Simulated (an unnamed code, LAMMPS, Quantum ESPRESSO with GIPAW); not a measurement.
# NMR parameters of a model of hydrous aluminosilicate glass, Si5Al6Li4H2O22, part 3 of 3

LAMMPS, the unnamed code and Quantum ESPRESSO with GIPAW; PBE.

So far. Step 1 (Melt and quench): After the quench: 2 Li replaced by H on a nearby oxygen, under-bonded ones first and one H each. Step 3 (Field gradients): Electrostatic potential energy in the bc plane at fractional x = 0.177, with atoms of Al and Li and H and O within 0.2 Å of it. With pseudopotentials it is smooth inside the atoms' cores, unlike the true potential.

## (5) Magnetic response

Level of this step: DFT, PBE, plane-wave PAW (pslibrary 1.0.0 recipes), scalar-relativistic, GIPAW shieldings (Quantum ESPRESSO with GIPAW).

A weak, long-wave magnetic field induces currents, and the field that they make at each nucleus is its shielding.

File nmr.in:

```
&inputgipaw
  job = 'nmr'
  prefix = 'x'
  tmp_dir = './tmp/'
  restart_mode = 'from_scratch'
  verbosity = 'low'
  q_gipaw = 0.01
  spline_ps = .true.
  conv_threshold = 1.0d-12
  use_nmr_macroscopic_shape = .false.
  pawproj(1) = .true.
  pawproj(2) = .true.
  pawproj(3) = .true.
  pawproj(4) = .true.
  pawproj(5) = .true.
/
```

Started as:

```
> mpirun -np 4 gipaw.x -in nmr.in > nmr.out
```

The log of the run:

```text
[banner, memory and clock lines left out]
[a note of our patched build left out]

     Parallelizing q-star over 1 images

     IMPORTANT: XC functional enforced from input :
     Exchange-correlation= PBE
                           (   1   4   3   4   0   0   0)
     Any further DFT definition will be discarded
     Please, verify this is what you really want

     Check: negative core charge=   -0.000003
[...]
projs nearly linearly dependent: l=0  n1,n2= 1, 2  s=  0.99968852
[...]
alpha_pv=     88.0636 eV

     spline_ps is .false., expect some extrapolation errors

     q-space interpolation up to    60.00 Rydberg

     GIPAW job: nmr
     NMR macroscopic correction: no
[...]
Computing the magnetic susceptibility     isolve=0    ethr=  0.1000E-11
     Starting from scratch
     k-point #    1 of     4      pool #  1
[...]
End of magnetic susceptibility calculation

     f-sum rule (1st term):
          -169.0636         -0.0158         -0.0018
            -0.0159       -169.0903         -0.0024
            -0.0019         -0.0016       -169.0415

     f-sum rule (2nd term):
            -3.6124          0.0152          0.0008
             0.0155         -3.5828         -0.0002
             0.0010         -0.0010         -3.6354

     f-sum rule (should be  -172.6972):
          -172.6760         -0.0006         -0.0010
            -0.0004       -172.6731         -0.0026
            -0.0009         -0.0026       -172.6769

[... susceptibilities left out ...]
     Contributions to the NMR chemical shifts: -------------------------------

     Macroscopic shape contribution in ppm:                    0.00
             0.0000          0.0000          0.0000
             0.0000          0.0000          0.0000
             0.0000          0.0000          0.0000

     Core contribution in ppm:

     Atom  1  Si  pos: (  0.817105  0.591013  1.011869)  core sigma:         837.79
     Atom  2  Si  pos: (  0.698451  0.885699  0.370339)  core sigma:         837.79
     Atom  3  Si  pos: (  0.057167  0.752680  0.524142)  core sigma:         837.79
     Atom  4  Si  pos: (  0.873663  0.069842  0.058675)  core sigma:         837.79
     Atom  5  Si  pos: (  0.278737  0.848993  0.850133)  core sigma:         837.79
     Atom  6  Al  pos: (  0.535854  0.259812  0.503117)  core sigma:         766.76
     Atom  7  Al  pos: (  0.140319  0.363973  0.643205)  core sigma:         766.76
     Atom  8  Al  pos: (  0.170928  0.699055  0.175824)  core sigma:         766.76
     Atom  9  Al  pos: (  0.522886  0.543177  0.201515)  core sigma:         766.76
     Atom 10  Al  pos: (  0.810405  0.290281  0.786070)  core sigma:         766.76
     Atom 11  Al  pos: (  0.476364  0.511785  0.827119)  core sigma:         766.76
     Atom 12  Li  pos: (  0.242272  0.260290  0.988863)  core sigma:           0.00
     Atom 13  Li  pos: (  0.161684  0.340278  0.276372)  core sigma:           0.00
     Atom 14  Li  pos: (  0.594489 -0.003052  0.810975)  core sigma:           0.00
     Atom 15  Li  pos: (  0.835945  0.501590  0.373829)  core sigma:           0.00
     Atom 16  H   pos: (  0.260923  0.113000  0.476703)  core sigma:           0.00
     Atom 17  H   pos: (  0.159641  0.054296  0.089506)  core sigma:           0.00
     Atom 18  O   pos: (  0.807116  0.056578  0.260189)  core sigma:         271.07
     Atom 19  O   pos: (  0.221957  0.835828  0.001448)  core sigma:         271.07
     Atom 20  O   pos: ( -0.036965  0.228878  0.666189)  core sigma:         271.07
     Atom 21  O   pos: (  0.567153  0.750567  0.279388)  core sigma:         271.07
     Atom 22  O   pos: (  0.450564  0.733478  0.787871)  core sigma:         271.07
[...]
Atom 39  O   pos: (  0.606276  0.370413  0.694986)  core sigma:         271.07

     Bare contribution in ppm:

     Atom  1  Si  pos: (  0.817105  0.591013  1.011869)  bare sigma:         -27.61
[...]
Li     14    anisotropy:      5.32    eta:    0.4218
[...]
Atom 15  Li  pos: (  0.835945  0.501590  0.373829)  Total sigma:          80.80
[...]
Li     15    anisotropy:     12.33    eta:    0.4693
[...]
Atom 16  H   pos: (  0.260923  0.113000  0.476703)  Total sigma:          16.13
[...]
H      16    anisotropy:     25.45    eta:    0.0664
[...]
Atom 17  H   pos: (  0.159641  0.054296  0.089506)  Total sigma:          11.37
[...]
H      17    anisotropy:     33.62    eta:    0.0723
[...]
Atom 18  O   pos: (  0.807116  0.056578  0.260189)  Total sigma:         188.99
[...]
O      18    anisotropy:     72.17    eta:    0.3216
[...]
Atom 19  O   pos: (  0.221957  0.835828  0.001448)  Total sigma:         187.29
[...]
O      19    anisotropy:    -51.22    eta:    0.8083
[...]
Atom 20  O   pos: ( -0.036965  0.228878  0.666189)  Total sigma:         212.90
[...]
O      20    anisotropy:    -28.19    eta:    0.8928
[...]
Atom 21  O   pos: (  0.567153  0.750567  0.279388)  Total sigma:         200.69
[...]
O      21    anisotropy:     60.37    eta:    0.3970
[...]
Atom 22  O   pos: (  0.450564  0.733478  0.787871)  Total sigma:         202.76
[...]
O      22    anisotropy:     46.04    eta:    0.3151
[...]
Atom 23  O   pos: (  0.116531  0.819437  0.712709)  Total sigma:         197.90
[...]
O      23    anisotropy:     77.80    eta:    0.1365
[...]
Atom 24  O   pos: (  0.082168  0.163746  0.098493)  Total sigma:         213.25
[...]
O      24    anisotropy:     51.85    eta:    0.0639
[...]
Atom 25  O   pos: (  0.300592  0.508573  0.166946)  Total sigma:         228.10
[...]
O      25    anisotropy:     43.92    eta:    0.3059
[...]
Atom 26  O   pos: (  0.752775  0.157183  0.966067)  Total sigma:         211.13
[...]
O      26    anisotropy:     63.54    eta:    0.1283
[...]
Atom 27  O   pos: (  0.168424  0.837340  0.363730)  Total sigma:         192.83
[...]
O      27    anisotropy:    -39.83    eta:    0.9334
[...]
Atom 28  O   pos: (  0.619368  0.050924  0.546093)  Total sigma:         210.38
[...]
O      28    anisotropy:     56.96    eta:    0.2302
[...]
Atom 29  O   pos: (  0.809492  0.799793  0.973412)  Total sigma:         187.56
[...]
O      29    anisotropy:     67.81    eta:    0.1813
[...]
Atom 30  O   pos: (  0.073889  0.537085  0.500887)  Total sigma:         198.94
[...]
O      30    anisotropy:     63.73    eta:    0.2520
[...]
Atom 31  O   pos: (  0.371477  0.083808  0.892434)  Total sigma:         184.92
[...]
O      31    anisotropy:     41.05    eta:    0.9061
[...]
Atom 32  O   pos: (  0.629627  0.553572 -0.012857)  Total sigma:         193.54
[...]
O      32    anisotropy:     39.64    eta:    0.3753
[...]
Atom 33  O   pos: (  0.616522  0.386137  0.334115)  Total sigma:         223.26
[...]
O      33    anisotropy:     36.33    eta:    0.9763
[...]
Atom 34  O   pos: (  0.293350  0.238614  0.486135)  Total sigma:         245.98
[...]
O      34    anisotropy:    -27.86    eta:    0.4949
[...]
Atom 35  O   pos: (  0.947090  0.590868  0.147109)  Total sigma:         192.39
[...]
O      35    anisotropy:     54.22    eta:    0.0226
[...]
Atom 36  O   pos: (  0.269456  0.426969  0.815296)  Total sigma:         202.76
[...]
Atom 37  O   pos: (  0.845443  0.766795  0.474882)  Total sigma:         201.94
[...]
O      37    anisotropy:     75.09    eta:    0.2089
[...]
Atom 38  O   pos: (  0.899208  0.490887  0.849280)  Total sigma:         180.50
[...]
O      38    anisotropy:     49.54    eta:    0.5365
[...]
Atom 39  O   pos: (  0.606276  0.370413  0.694986)  Total sigma:         209.40
[...]
O      39    anisotropy:    -36.83    eta:    0.2986
[...]
```

This build of gipaw.x prints that it isn't audited and that its numbers are no references by themselves.

The f-sum rule, a check on cutoff and mesh, is missed by at most 0.024 electrons on its diagonal, or 6.2e-4 an atom.

## (6) NMR parameters atom by atom

To read the numbers as a spectroscopist would, each atom is sorted by its first and second neighbours.

Reference lines, from the same functional and files: 29Si: δ = (307.6 − σ) / 1.246, zero at TMS, fitted to 11 measured sites in Al2Si2O5(OH)4, Al2SiO5, BaSiO3, Li2Si2O5, LiAlSi2O6, Mg3Si4O10(OH)2, Na2Si2O5, SiO2 and SrLi2SiO4 and others, with a scatter of 1.4 ppm (standard error over the points kept); 27Al: δ = (560.1 − σ) / 0.902, zero at aqueous Al3+, fitted to 7 measured sites in Al2O3, Al2PO4(OH)3, Al2SiO5, AlOOH, AlPO4 and Na2Al2B2O7, with a scatter of 4.0 ppm (standard error over the points kept); 7Li: δ = (88.02 − σ), zero at aqueous Li+, fitted to 7 measured sites in Li2CO3, Li2O, Li2S, Li2Si2O5, Li3PO4, LiF and SrLi2SiO4, with a scatter of 0.56 ppm (standard error over the points kept); 17O: δ = (263.5 − σ) / 1.182, zero at liquid water, fitted to 7 measured sites in Al2O3, Li2SO4·H2O, MgO, Na2Si2O5 and SiO2, with a scatter of 5.0 ppm (standard error over the points kept). Those crystals were relaxed in atoms and cell by the unnamed code on the PAW set used for this model (soft_1). The σ that goes into the lines is σ_iso plus the shape term of a spherical sample, 7.8 ppm here. No line is used for 1H: its fit to 5 measured sites scatters by 1.0 ppm, over our bar. The silicon line rests on four-coordinate oxides alone. Of the shifts, all of 27Al (fitted from 12.6 to 70.3 ppm) lie beyond the fitted range, where the error can exceed the scatter.

The shieldings hold no macroscopic shape term. Neighbours count within bond cut-offs, each next neighbour once, also across a shared edge; Qn counts bridges to any network cation, and angles are those at anions between two network cations; modifiers count anions within a fixed reach (Li 2.6, Na and Ca 3.0, Sr 3.2, Ba 3.4, K 3.45 Å to O), and bonds to H stay out of an anion's mean; (×n) marks like atoms. Qn is a tetrahedron with n bridging anions; a number in brackets is a coordination number. C_Q is for 27Al, 7Li, 2H and 17O.

| atom | surroundings | further | mean bond (Å) | bridge angle (°) | σ_iso (ppm) | span (ppm) | δ_iso (ppm) | C_Q (MHz) | η_Q |
| --- | --- | --- | --- | --- | --- | --- | --- | --- | --- |
| Si1 | Q4 | next 4 Al, 1 Si (an anion bridges three) | 1.640 | 126 | 405.5 | 73.2 | -84.8 | - | - |
| Si2 | Q4 | next 2 Al, 2 Si | 1.638 | 142 | 421.5 | 57.1 | -97.6 | - | - |
| Si3 | Q4 | next 2 Al, 2 Si | 1.640 | 135 | 413.5 | 52.4 | -91.2 | - | - |
| Si4 | Q3 | next 1 Al, 2 Si | 1.641 | 142 | 412.9 | 68.4 | -90.8 | - | - |
| Si5 | Q3 | next 2 Al, 1 Si | 1.637 | 143 | 409.1 | 88.8 | -87.7 | - | - |
| Al6 | Al[4] | next 4 Al, 1 Si (an anion bridges three) | 1.785 | 127 | 482.2 | 59.8 | 77.7 | -9.44 | 0.50 |
| Al7 | Al[4] | next 3 Al, 1 Si | 1.792 | 125 | 482.7 | 121.3 | 77.1 | -15.26 | 0.97 |
| Al8 | Al[4] | next 1 Al, 3 Si | 1.783 | 125 | 487.6 | 45.5 | 71.7 | 6.46 | 0.76 |
| Al9 | Al[4] | next 3 Al, 2 Si (an anion bridges three) | 1.762 | 133 | 483.1 | 64.8 | 76.7 | 9.03 | 0.22 |
| Al10 | Al[4] | next 3 Al, 2 Si (an anion bridges three) | 1.766 | 123 | 479.7 | 63.9 | 80.5 | -7.61 | 0.94 |
| Al11 | Al[4] | next 4 Al, 2 Si (an anion bridges three) | 1.775 | 129 | 482.4 | 51.1 | 77.4 | 13.35 | 0.23 |
| Li12 | Li[4] | - | 2.033 | - | 79.82 | 11.8 | 0.42 | -0.320 | 0.58 |
| Li13 | Li[4] | - | 2.082 | - | 80.57 | 10.4 | -0.32 | -0.214 | 0.82 |
| Li14 | Li[4] | - | 2.018 | - | 80.72 | 6.1 | -0.48 | 0.135 | 0.39 |
| Li15 | Li[4] | - | 2.038 | - | 80.80 | 14.3 | -0.55 | 0.249 | 0.36 |
| H16 | H on an Al-O-Al bridge | next anion at 1.97 Å | 0.997 | - | 16.13 | 26.0 | - | 0.217 | 0.07 |
| H17 | H of Si-OH | next anion at 1.57 Å | 1.031 | - | 11.37 | 34.4 | - | 0.144 | 0.12 |
| O18 | bridging Si-O-Si | - | 1.644 | 144 | 189.0 | 79.9 | 56.5 | -6.33 | 0.12 |
| O19 | bridging Al-O-Si | - | 1.698 | 156 | 187.3 | 65.0 | 57.9 | -4.41 | 0.68 |
| O20 | bridging Al-O-Al | - | 1.719 | 112 | 212.9 | 36.6 | 36.2 | -2.15 | 0.52 |
| O21 | bridging Al-O-Si | - | 1.668 | 150 | 200.7 | 68.4 | 46.6 | -4.59 | 0.23 |
| O22 | bridging Al-O-Si | near 1 Li | 1.698 | 124 | 202.8 | 50.9 | 44.8 | -4.06 | 0.54 |
| O23 | bridging Si-O-Si | - | 1.623 | 147 | 197.9 | 81.3 | 48.9 | -6.07 | 0.17 |
| O24 | Si-OH | near 2 Li | 1.688 | - | 213.2 | 53.0 | 36.0 | 5.88 | 0.80 |
| O25 | bridging Al-O-Al | near 2 Li | 1.757 | 115 | 228.1 | 48.4 | 23.4 | 2.30 | 0.65 |
| O26 | bridging Al-O-Si | near 1 Li | 1.693 | 137 | 211.1 | 66.3 | 37.7 | -4.77 | 0.18 |
| O27 | bridging Al-O-Si | - | 1.710 | 112 | 192.8 | 52.2 | 53.2 | 3.48 | 0.85 |
| O28 | bridging Al-O-Si | near 1 Li | 1.695 | 127 | 210.4 | 61.3 | 38.4 | -3.91 | 0.83 |
| O29 | bridging Si-O-Si | - | 1.630 | 144 | 187.6 | 71.9 | 57.7 | -5.82 | 0.20 |
| O30 | bridging Al-O-Si | near 2 Li | 1.730 | 134 | 198.9 | 69.1 | 48.1 | -4.23 | 0.43 |
| O31 | non-bridging Si-O | near 2 Li | 1.590 | - | 184.9 | 53.4 | 59.9 | -2.59 | 0.24 |
| O32 | O on 3 (AlAlSi) | - | 1.801 | - | 193.5 | 44.6 | 52.6 | 5.07 | 0.60 |
| O33 | bridging Al-O-Al | near 1 Li | 1.732 | 133 | 223.3 | 48.1 | 27.5 | -2.73 | 0.74 |
| O34 | bridging Al-OH-Al | near 1 Li | 1.904 | 121 | 246.0 | 32.5 | 8.2 | -6.24 | 0.77 |
| O35 | bridging Al-O-Si | near 1 Li | 1.730 | 116 | 192.4 | 54.6 | 53.6 | 3.55 | 0.95 |
| O36 | bridging Al-O-Al | near 1 Li | 1.718 | 133 | 202.8 | 47.2 | 44.8 | -3.34 | 0.92 |
| O37 | bridging Si-O-Si | near 1 Li | 1.659 | 146 | 201.9 | 80.3 | 45.5 | -6.07 | 0.25 |
| O38 | bridging Al-O-Si | - | 1.672 | 119 | 180.5 | 58.4 | 63.7 | -3.43 | 0.54 |
| O39 | O on 3 (AlAlAl) | - | 1.797 | - | 209.4 | 40.5 | 39.2 | 3.65 | 0.20 |

Gathered by surroundings (P_Q = |C_Q| (1 + η²/3)^½):

| nucleus | surroundings | atoms | scale | mean (ppm) | range (ppm) | mean P_Q (MHz) |
| --- | --- | --- | --- | --- | --- | --- |
| 29Si | Q3 | 2 | δ_iso | -89.2 | -90.8 to -87.7 | - |
| 29Si | Q4 | 3 | δ_iso | -91.2 | -97.6 to -84.8 | - |
| 27Al | Al[4] | 6 | δ_iso | 76.9 | 71.7 to 80.5 | 10.93 |
| 7Li | Li[4] | 4 | δ_iso | -0.23 | -0.55 to 0.42 | 0.242 |
| 1H | H of Si-OH | 1 | σ_iso | 11.37 | - | - |
| 1H | H on an Al-O-Al bridge | 1 | σ_iso | 16.13 | - | - |
| 17O | non-bridging Si-O | 1 | δ_iso | 59.9 | - | 2.61 |
| 17O | O on 3 (AlAlSi) | 1 | δ_iso | 52.6 | - | 5.37 |
| 17O | bridging Si-O-Si | 4 | δ_iso | 52.2 | 45.5 to 57.7 | 6.11 |
| 17O | bridging Al-O-Si | 9 | δ_iso | 49.3 | 37.7 to 63.7 | 4.29 |
| 17O | O on 3 (AlAlAl) | 1 | δ_iso | 39.2 | - | 3.67 |
| 17O | Si-OH | 1 | δ_iso | 36.0 | - | 6.47 |
| 17O | bridging Al-O-Al | 4 | δ_iso | 33.0 | 23.4 to 44.8 | 2.86 |
| 17O | bridging Al-OH-Al | 1 | δ_iso | 8.2 | - | 6.83 |

Simulated spectrum: 29Si MAS at 15 kHz, 20 T (169.3 MHz), lines broadened by 4 ppm; rigid lattice, with dipolar and J couplings left out.

δ (ppm), intensity and a bar:
```
     24.0       0.00 
     17.6       0.00 
     11.2       0.00 
      4.8       0.00 
     -1.6       0.00 
     -8.0       0.00 
    -14.4       0.00 
    -20.8       0.00 
    -27.2       0.00 
    -33.6       0.00 
    -40.0       0.00 
    -46.4       0.00 
    -52.7       0.00 
    -59.1       0.00 
    -65.5       0.00 
    -71.9       0.01 
    -78.3       0.02 #
    -84.7       0.58 ##################
    -90.6       1.00 ##############################
    -91.1       0.98 #############################
    -97.5       0.48 ##############
   -103.9       0.02 #
   -110.3       0.00 
   -116.7       0.00 
   -123.1       0.00 
   -129.5       0.00 
   -135.9       0.00 
   -142.3       0.00 
   -148.7       0.00 
   -155.1       0.00 
   -161.5       0.00 
   -167.9       0.00 
   -174.3       0.00 
   -180.7       0.00 
   -187.1       0.00 
   -193.5       0.00 
   -199.3       0.00
```

Well-separated maxima, weaker and overlapping ones left out (ppm: height): -90.6: 1.00, -97.5: 0.48. Spinning sidebands lie 89 ppm apart.

Simulated spectrum: 27Al fast MAS, 18.8 T (208.7 MHz), central transition to second order, lines broadened by 6 ppm; rigid lattice, with dipolar and J couplings and satellite transitions left out.

| δ (ppm) | intensity |
| --- | --- |
| 108.3 | 0.00 |
| 104.0 | 0.00 |
| 99.6 | 0.00 |
| 95.3 | 0.00 |
| 90.9 | 0.01 |
| 86.6 | 0.02 |
| 82.2 | 0.05 |
| 77.9 | 0.20 |
| 73.5 | 0.55 |
| 69.2 | 0.95 |
| 67.0 | 1.00 |
| 64.8 | 0.98 |
| 60.5 | 0.74 |
| 56.1 | 0.38 |
| 51.8 | 0.21 |
| 47.4 | 0.17 |
| 43.1 | 0.17 |
| 38.7 | 0.16 |
| 34.4 | 0.14 |
| 30.0 | 0.12 |
| 25.7 | 0.08 |
| 21.3 | 0.05 |
| 17.0 | 0.04 |
| 12.6 | 0.03 |
| 8.3 | 0.02 |
| 3.9 | 0.02 |
| -0.4 | 0.02 |
| -4.8 | 0.02 |
| -9.1 | 0.02 |
| -13.5 | 0.01 |
| -17.8 | 0.00 |
| -22.1 | 0.00 |
| -26.5 | 0.00 |
| -30.8 | 0.00 |
| -35.2 | 0.00 |
| -39.5 | 0.00 |
| -43.5 | 0.00 |

Well-separated maxima, weaker and overlapping ones left out (ppm: height): 67.0: 1.00.

Simulated spectrum: 7Li fast MAS, 7.05 T (116.7 MHz), central transition to second order, lines broadened by 0.8 ppm; rigid lattice, with dipolar and J couplings and satellite transitions left out.

δ (ppm), intensity and a bar:
```
     3.66       0.00 
     3.44       0.00 
     3.22       0.00 
     2.99       0.00 
     2.77       0.01 
     2.55       0.01 
     2.33       0.01 
     2.11       0.01 
     1.88       0.01 
     1.66       0.01 
     1.44       0.02 
     1.22       0.03 #
     1.00       0.05 ##
     0.77       0.12 ####
     0.55       0.24 #######
     0.33       0.38 ###########
     0.11       0.52 ################
    -0.12       0.69 #####################
    -0.34       0.92 ############################
    -0.50       1.00 ##############################
    -0.56       0.99 ##############################
    -0.78       0.76 #######################
    -1.00       0.42 #############
    -1.23       0.18 #####
    -1.45       0.07 ##
    -1.67       0.03 #
    -1.89       0.02 #
    -2.11       0.02 
    -2.34       0.01 
    -2.56       0.01 
    -2.78       0.01 
    -3.00       0.01 
    -3.22       0.01 
    -3.45       0.01 
    -3.67       0.00 
    -3.89       0.00 
    -4.09       0.00
```

Well-separated maxima, weaker and overlapping ones left out (ppm: height): -0.50: 1.00.

## (7) Summary of results

* non-bridging anions (with OH) per network cation: 0.18
* 29Si in Q3: 2 atoms, mean δ_iso -89.2 ppm
* 29Si in Q4: 3 atoms, mean δ_iso -91.2 ppm
* 27Al, Al with 4 neighbours: 6 atoms, mean δ_iso 76.9 ppm, mean P_Q 10.93 MHz
* 7Li, Li with 4 neighbours: 4 atoms, mean δ_iso -0.23 ppm, mean P_Q 0.24 MHz
* 1H, H of Si-OH: 1 atom, mean σ_iso 11.37 ppm
* 1H, H on an Al-O-Al bridge: 1 atom, mean σ_iso 16.13 ppm
* 17O, non-bridging Si-O: 1 atom, mean δ_iso 59.9 ppm, mean P_Q 2.61 MHz
* 17O, O on 3 (AlAlSi): 1 atom, mean δ_iso 52.6 ppm, mean P_Q 5.37 MHz
* 17O, bridging Si-O-Si: 4 atoms, mean δ_iso 52.2 ppm, mean P_Q 6.11 MHz
* 17O, bridging Al-O-Si: 9 atoms, mean δ_iso 49.3 ppm, mean P_Q 4.29 MHz
* 17O, O on 3 (AlAlAl): 1 atom, mean δ_iso 39.2 ppm, mean P_Q 3.67 MHz
* 17O, Si-OH: 1 atom, mean δ_iso 36.0 ppm, mean P_Q 6.47 MHz
* 17O, bridging Al-O-Al: 4 atoms, mean δ_iso 33.0 ppm, mean P_Q 2.86 MHz
* 17O, bridging Al-OH-Al: 1 atom, mean δ_iso 8.2 ppm, mean P_Q 6.83 MHz

In words: The 39 atoms fall into 14 classes of surroundings; 29Si covers δ_iso -97.6 to -84.8 ppm over Q3 and Q4. The mean 29Si shift doesn't fall clearly at every step from Q3 to Q4 here (-2.0 ppm per bridge), as the usual order would have it; the next neighbours differ from site to site, which moves the shift too. Non-bridging oxygens have smaller couplings than bridging ones (mean P_Q 2.6 against 4.4 MHz), as their bonds to the modifiers are more ionic. Al-O-Si bridges have a mean P_Q of 4.3 MHz and Si-O-Si bridges 6.1 MHz, the drop that parts them in ¹⁷O MQMAS. The cell grew by 2.1 % in volume. A cell this small, quenched at 10 K/ps, samples local units but gives no reliable shares of them. Strain and the lack of motion tend to raise the couplings of tetrahedral and modifier sites above measured ones. The protons were placed by hand on the quenched network, so some sit on bridging oxygens, where a real glass might have hydrolysed the bridge. In tests on four oxide crystals this set-up gave field gradients 4 to 9 % above those of a second PAW code at oxygen, and 6 % below at Al in corundum. Shieldings of H without the shape term lie 7.8 ppm below those of a spherical sample. Hydrogen's values are less sure: it is a fixed classical nucleus here, and the bulk susceptibility matters on its narrow scale. The k mesh (2×2×2, shifted) is coarse and was not converged for this cell.

[Banner, clock, file and message-heading lines were taken out of the pw.x and gipaw.x logs.]

[Logs are printed without paths, hosts, clocks, repeated set-up lines and the standing remarks that a program may print on its own settings, such as how far it seeks lower states.]

[Hosts, paths, dates, database ids (printed as entryN), source tags and the programs' standing remarks are cut or masked in the printed files.]

[Where a shifted k mesh is named, it is that of the shielding runs; field gradients and relaxations by the unnamed code can have run on the unshifted mesh.]

[This study's Quantum ESPRESSO runs used a patched development version (8.0dev).]
